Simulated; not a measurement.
# Thickness series of a NbC/AlN/NbC junction, part 2 of 6

Aim: the conductance of NbC/AlN/NbC junctions as the barrier thickens. Both electrodes are NbC rock salt(111); the barrier is AlN wurtzite(0001) (whole bilayers). In the first transport cell, after relaxation, the nearest pair of electrode and barrier is C–N at 3.19 Å, at a slant, too long for a bond, at the lower face and C–Al at 2.06 Å, along the normal, at the upper one. A gap without bonds adds to the barrier. All share a net of side 3.182 Å, which strains the lower electrode by +0.0 % and the barrier by +1.7 %, against typed lattice constants near PBE's. The first steps treat the bulk electrodes alone.

PBE DFT, plane waves, PAW files (the session's first sound run).

So far: Starting point; The strained electrode.

## 3. Relaxation

System of this step: NbC/AlN/NbC. The cell holds 16 atoms: 4 Nb, 4 C, 4 N and 4 Al. Its edges and angles: a = 3.182 Å, b = 3.182 Å, c = 34.942 Å, α = 90.0°, β = 90.0°, γ = 120.0°. Vacuum lies along c.

The starting distances are typed guesses, too rough for a quantity that is exponential in distance. A short slab in vacuum serves: only the barrier and the layers next to it are taken over, and later cells can add or drop layers in the barrier's middle. The dipole correction removes the field that unlike faces would set up across the vacuum.

input.yaml

```yaml
crystal:
  lattice:
    - [3.182, 0.0, 0.0]
    - [-1.591, 2.7556928348, 0.0]
    - [0.0, 0.0, 34.9420971085]
  atoms:
    - { symbol: Nb, position: [0.33333333, 0.66666667, 0.2289501965] }
    - { symbol: C, position: [0.66666667, 0.33333333, 0.2661269159] }
    - { symbol: Nb, position: [0.0, 0.0, 0.3033036352] }
    - { symbol: C, position: [0.33333333, 0.66666667, 0.3404803546] }
    - { symbol: "N", position: [0.66666667, 0.33333333, 0.3719610066] }
    - { symbol: Al, position: [0.0, 0.0, 0.3887164752] }
    - { symbol: "N", position: [0.0, 0.0, 0.4429587551] }
    - { symbol: Al, position: [0.66666667, 0.33333333, 0.4597142238] }
    - { symbol: "N", position: [0.66666667, 0.33333333, 0.5139565036] }
    - { symbol: Al, position: [0.0, 0.0, 0.5307119723] }
    - { symbol: "N", position: [0.0, 0.0, 0.5849542522] }
    - { symbol: Al, position: [0.66666667, 0.33333333, 0.6017097208] }
    - { symbol: C, position: [0.66666667, 0.33333333, 0.6595196454] }
    - { symbol: Nb, position: [0.0, 0.0, 0.6966963648] }
    - { symbol: C, position: [0.33333333, 0.66666667, 0.7338730841] }
    - { symbol: Nb, position: [0.66666667, 0.33333333, 0.7710498035] }
kpoints:
  mp_grid: { grid: [8, 8, 1] }
scf:
  occupations: { method: fermi_dirac, width: 0.1 }
  max_iter: 150
hamiltonian:
  xc: pbe
efield:
  axis: 3
  dipole_correction: true
relax:
  f_tol: 0.04
  max_steps: 60
output:
  forces: true
```

On the command line:

```
$ dft run input.yaml --threads 4 --pin off --max-ram 10240MiB --backend cpu --events-out ev --progress --plain --runs-dir out
```

Numbers of over 12 decimals in the logs are rounded to 6 here.

Log:

```text
[...]
Crystal: 16 atoms, lattice volume = 306.394 Å³
Basis set: ecut = 420 eV, 6009 PW (Γ), exchange–correlation on 48×48×480 points (8 copies of the dense FFT grid, shifted against one another)
Bands: 66, of which v1, the nominal top of the filled ones, is band 50 counted from 1 (49 counted from 0)
Symmetry: 6 space group operations
[...]
k-points: 10 of 64 (time reversal used)
[...]
SCF iter   1: F=—  HF=-22901.225312 eV  |F-HF|=—  |Δ(HF+E_count)|=         —  Δρ=7.81e-3  dr2=2.10e0  ethr=1.77e-3  p=-0.020 e·Å  D=-1.20e-2 V/Å  ΔV_dip=0.42 eV  dr2_dipole=1.02e0  V_vac-E_F(+/−)=5.08/4.65 eV  ⟨swp⟩=9.8  Hψ=3365  notcnv=0  defer=8
efield: sawtooth ramp at fractional position 0.9500 (placed from the atoms, in the widest stretch of the axis that holds none; the zero of the levels goes with the place), width 0.1000; the density the first Hamiltonian is built on has a dipole p = -0.020 e·Å; the dipole correction subtracts the counter field D = -1.20e-2 V/Å, which shifts the + side's vacuum level by +0.42 eV against the − side's; the planar-averaged density in the ramp window peaks in size at 1.1e-4 e/Å³
[...]
SCF iter   2: F=—  HF=-22901.140197 eV  |F-HF|=—  |Δ(HF+E_count)|=   8.51e-2  Δρ=3.92e-3  dr2=4.12e-1  ethr=1.77e-3  p=-0.002 e·Å  D=-1.00e-3 V/Å  ΔV_dip=0.04 eV  dr2_dipole=1.61e-1  V_vac-E_F(+/−)=4.60/4.56 eV  ⟨swp⟩=2.4  Hψ=910  notcnv=0  defer=19
[...]
SCF iter   8: F=-22901.133489 eV  HF=-22901.133511 eV  |F-HF|=2.20e-5  |Δ(HF+E_count)|=   9.53e-7  Δρ=4.24e-5  dr2=1.92e-5  ethr=4.00e-8  p=-0.000 e·Å  D=-1.21e-4 V/Å  ΔV_dip=0.00 eV  dr2_dipole=4.73e-6  V_vac-E_F(+/−)=4.50/4.50 eV  ⟨swp⟩=4.0  Hψ=1976  notcnv=0
SCF 1 converged in 8 iterations: F = -22901.133489 eV  dr2 = 1.92e-5
[...]
relax step   1: F+E_penalty+E_count = -22901.13348860 eV  Δ(F+E_penalty+E_count) = +0.000e0 eV  max|allowed force component| = 2.990e0 eV/Å  Δτ_max = 0.0000 Å  (8 SCF iters, dr2 threshold 4.00e-5 eV, accepted)
[...]
SCF iter   1: F=—  HF=-22903.301390 eV  |F-HF|=—  |Δ(HF+E_count)|=         —  Δρ=2.22e-2  dr2=4.40e1  ethr=3.10e-3  p=-0.000 e·Å  D=-1.21e-4 V/Å  ΔV_dip=0.00 eV  dr2_dipole=3.67e1  V_vac-E_F(+/−)=4.71/4.71 eV  ⟨swp⟩=6.4  Hψ=2031  notcnv=0  defer=10
efield: sawtooth ramp at fractional position 0.9500 (handed on by an earlier solve), width 0.1000; the density the first Hamiltonian is built on has a dipole p = -0.000 e·Å; the dipole correction subtracts the counter field D = -1.21e-4 V/Å, which shifts the + side's vacuum level by +0.00 eV against the − side's; the planar-averaged density in the ramp window peaks in size at 1.0e-5 e/Å³
[...]
SCF iter   2: F=—  HF=-22902.831761 eV  |F-HF|=—  |Δ(HF+E_count)|=   4.70e-1  Δρ=1.37e-2  dr2=9.29e0  ethr=3.10e-3  p=-0.003 e·Å  D=-1.50e-3 V/Å  ΔV_dip=0.05 eV  dr2_dipole=5.12e0  V_vac-E_F(+/−)=4.27/4.22 eV  ⟨swp⟩=2.5  Hψ=1175  notcnv=0  defer=31
[...]
SCF iter   8: F=-22902.726233 eV  HF=-22902.726280 eV  |F-HF|=4.66e-5  |Δ(HF+E_count)|=   6.60e-6  Δρ=5.29e-5  dr2=4.36e-5  ethr=1.00e-7  p=-0.006 e·Å  D=-3.82e-3 V/Å  ΔV_dip=0.13 eV  dr2_dipole=7.44e-6  V_vac-E_F(+/−)=4.44/4.31 eV  ⟨swp⟩=3.0  Hψ=2379  notcnv=0
SCF 2 converged in 8 iterations: F = -22902.726233 eV  dr2 = 4.36e-5
relax step   2: F+E_penalty+E_count = -22902.72623311 eV  Δ(F+E_penalty+E_count) = -1.593e0 eV  max|allowed force component| = 3.776e0 eV/Å  Δτ_max = 0.1907 Å  (8 SCF iters, dr2 threshold 1.00e-4 eV, accepted)
SCF iter   1: F=—  HF=-22904.063041 eV  |F-HF|=—  |Δ(HF+E_count)|=         —  Δρ=1.70e-2  dr2=2.72e1  ethr=3.10e-3  p=-0.006 e·Å  D=-3.82e-3 V/Å  ΔV_dip=0.13 eV  dr2_dipole=2.10e1  V_vac-E_F(+/−)=4.55/4.42 eV  ⟨swp⟩=3.9  Hψ=1718  notcnv=0  defer=10
[...]
SCF iter   7: F=-22903.698124 eV  HF=-22903.698167 eV  |F-HF|=4.20e-5  |Δ(HF+E_count)|=   5.19e-7  Δρ=4.12e-5  dr2=4.23e-5  ethr=1.00e-7  p=-0.008 e·Å  D=-4.76e-3 V/Å  ΔV_dip=0.17 eV  dr2_dipole=2.36e-6  V_vac-E_F(+/−)=4.46/4.30 eV  ⟨swp⟩=4.0  Hψ=2485  notcnv=0
SCF 3 converged in 7 iterations: F = -22903.698124 eV  dr2 = 4.23e-5
relax step   3: F+E_penalty+E_count = -22903.69812450 eV  Δ(F+E_penalty+E_count) = -9.719e-1 eV  max|allowed force component| = 2.617e0 eV/Å  Δτ_max = 0.1944 Å  (7 SCF iters, dr2 threshold 1.00e-4 eV, accepted)
[...]
relax step   4: F+E_penalty+E_count = -22904.32228265 eV  Δ(F+E_penalty+E_count) = -6.242e-1 eV  max|allowed force component| = 5.336e-1 eV/Å  Δτ_max = 0.2000 Å  (7 SCF iters, dr2 threshold 1.00e-4 eV, accepted)
[...]
relax step   5: F+E_penalty+E_count = -22904.49093041 eV  Δ(F+E_penalty+E_count) = -1.686e-1 eV  max|allowed force component| = 3.670e-1 eV/Å  Δτ_max = 0.2000 Å  (7 SCF iters, dr2 threshold 1.78e-5 eV, accepted)
[...]
relax step   6: F+E_penalty+E_count = -22904.54059723 eV  Δ(F+E_penalty+E_count) = -4.967e-2 eV  max|allowed force component| = 2.755e-1 eV/Å  Δτ_max = 0.2000 Å  (8 SCF iters, dr2 threshold 8.42e-6 eV, accepted)
[...]
relax step   7: F+E_penalty+E_count = -22904.52970705 eV  Δ(F+E_penalty+E_count) = +1.089e-2 eV  max|allowed force component| = 5.078e-1 eV/Å  Δτ_max = 0.1133 Å  (8 SCF iters, dr2 threshold 3.59e-5 eV, rejected (line search))
[...]
relax step   8: F+E_penalty+E_count = -22904.55136493 eV  Δ(F+E_penalty+E_count) = -1.077e-2 eV  max|allowed force component| = 6.588e-2 eV/Å  Δτ_max = 0.0547 Å  (10 SCF iters, accepted)
[...]
SCF iter  10: F=-22904.553660 eV  HF=-22904.553660 eV  |F-HF|=8.69e-9  |Δ(HF+E_count)|=   4.20e-8  Δρ=1.92e-6  dr2=1.72e-8  ethr=1.00e-10  p=-0.004 e·Å  D=-2.60e-3 V/Å  ΔV_dip=0.09 eV  dr2_dipole=3.55e-10  V_vac-E_F(+/−)=4.48/4.39 eV  ⟨swp⟩=4.8  Hψ=2055  notcnv=0
[...]
SCF 9 converged in 10 iterations: F = -22904.553660 eV  dr2 = 1.72e-8
relax step   9: F+E_penalty+E_count = -22904.55366006 eV  Δ(F+E_penalty+E_count) = -2.295e-3 eV  max|allowed force component| = 3.594e-2 eV/Å  Δτ_max = 0.0565 Å  (10 SCF iters, accepted)
SCF converged after 10 iterations
Free energy (F): -22904.553660 eV
[...]
Internal energy: -22904.279649 eV  (E = F + TS)
E sigma→0 (E₀):  -22904.416654 eV
Entropy (-TS):   -0.274011 eV (-17.126 meV/atom)
Fermi energy:    5.511791 eV
Dipole field:    D = -0.002625 V/Å  (p = -0.004444 e·Å, saw-weighted, corrected)
Work function:   Φ+ = 4.4790 eV   Φ− = 4.3869 eV
Levels:          The Fermi level and band energies are counted from a zero that moves with the ramp; work functions are not
Vacuum region:   at the solve's end the planar-averaged density reaches 3.49e-5 e/Å³ inside the ramp window [0.9214, 0.0786] (bound 1e-5 e/Å³)
[...]
--- Forces (eV/Å), atoms counted from 1 ---
  atom   1  Nb     0.00000000     0.00000000    -0.00326124
  atom   2  C      0.00000000     0.00000000     0.02478956
  atom   3  Nb     0.00000000     0.00000000    -0.02843351
  atom   4  C      0.00000000     0.00000000    -0.01180232
  atom   5  N      0.00000000     0.00000000     0.03593451
  atom   6  Al    -0.00000000     0.00000000    -0.03454052
  atom   7  N      0.00000000     0.00000000     0.00253008
  atom   8  Al     0.00000000     0.00000000     0.00251914
  atom   9  N     -0.00000000     0.00000000     0.00622051
  atom  10  Al     0.00000000     0.00000000    -0.00027297
  atom  11  N      0.00000000     0.00000000     0.00883971
  atom  12  Al     0.00000000     0.00000000    -0.01338131
  atom  13  C      0.00000000     0.00000000     0.01342605
  atom  14  Nb     0.00000000     0.00000000    -0.01567069
  atom  15  C      0.00000000     0.00000000    -0.00155881
  atom  16  Nb     0.00000000     0.00000000     0.01462867
  max |Σ_I F_I| component: 3.31e-5 eV/Å
--- Relaxed structure (9 steps of the walk, 8 accepted, 0 SCFs on fresh bases) ---
  F+E_penalty+E_count = -22904.55366006 eV   max|allowed force component| = 3.594e-2 eV/Å
  atoms:
    - { symbol: Nb, position: [0.333333, 0.666667, 0.212928] }
    - { symbol: C, position: [0.666667, 0.333333, 0.241800] }
    - { symbol: Nb, position: [1.5901631897586843e-17, -9.251858504076704e-18, 0.286201] }
    - { symbol: C, position: [0.333333, 0.666667, 0.314308] }
    - { symbol: N, position: [0.666667, 0.333333, 0.388780] }
    - { symbol: Al, position: [1.5901631897586628e-17, -9.251858504077134e-18, 0.396284] }
    - { symbol: N, position: [1.5901631897586652e-17, -9.251858504077086e-18, 0.453705] }
    - { symbol: Al, position: [0.666667, 0.333333, 0.466575] }
    - { symbol: N, position: [0.666667, 0.333333, 0.522527] }
    - { symbol: Al, position: [1.5901631897586652e-17, -9.251858504077086e-18, 0.537283] }
    - { symbol: N, position: [1.5901631897586677e-17, -9.251858504077038e-18, 0.592886] }
    - { symbol: Al, position: [0.666667, 0.333333, 0.608306] }
    - { symbol: C, position: [0.666667, 0.333333, 0.667375] }
    - { symbol: Nb, position: [1.590163189758561e-17, -9.251858504077849e-18, 0.696213] }
    - { symbol: C, position: [0.333333, 0.666667, 0.739906] }
    - { symbol: Nb, position: [0.666667, 0.333333, 0.769607] }
```

It took 44 s on 4 threads of Arm Neoverse V1, shared host; peak memory 0.79 GiB.

Step by step:

| step | energy less that of the first step (eV) | largest force component (eV/Å) |
| --- | --- | --- |
| 1 | 0.0000 | 2.9904 |
| 2 | -1.5927 | 3.7755 |
| 3 | -2.5646 | 2.6171 |
| 4 | -3.1888 | 0.5336 |
| 5 | -3.3574 | 0.3670 |
| 6 | -3.4071 | 0.2755 |
| 7 | -3.3962 | 0.5078 |
| 8 | -3.4179 | 0.0659 |
| 9 | -3.4202 | 0.0359 |

Relaxation step 7 was tried and not accepted.

The run keeps the 6 symmetry operations that it works with, so distortions that break them were not tested.

The atoms that moved most (Å):

| atom | dx | dy | dz | length |
| --- | --- | --- | --- | --- |
| C4 | 0.000 | 0.000 | -0.915 | 0.915 |
| C2 | 0.000 | 0.000 | -0.850 | 0.850 |
| Nb3 | 0.000 | 0.000 | -0.598 | 0.598 |
| N5 | 0.000 | 0.000 | 0.588 | 0.588 |
| Nb1 | 0.000 | 0.000 | -0.560 | 0.560 |
| N7 | 0.000 | 0.000 | 0.375 | 0.375 |
| N9 | 0.000 | 0.000 | 0.299 | 0.299 |
| N11 | 0.000 | 0.000 | 0.277 | 0.277 |

Numbers from this step:

| Property | Result |
| --- | --- |
| free energy | -22904.5537 eV |
| Fermi energy | 5.512 eV |

The largest force component on a free atom ends at 0.036 eV/Å. At one or more of this run's solves the program warned of density in the dipole ramp over its bound, where dipole, forces and levels can be off.

[end of part 2 of 6]

[Logs are printed without paths, hosts, clocks, repeated set-up lines and the standing remarks that a program may print on its own settings, such as how far it seeks lower states.]

[Hosts, paths, dates, database ids (printed as entryN), source tags and the programs' standing remarks are cut or masked in the printed files.]
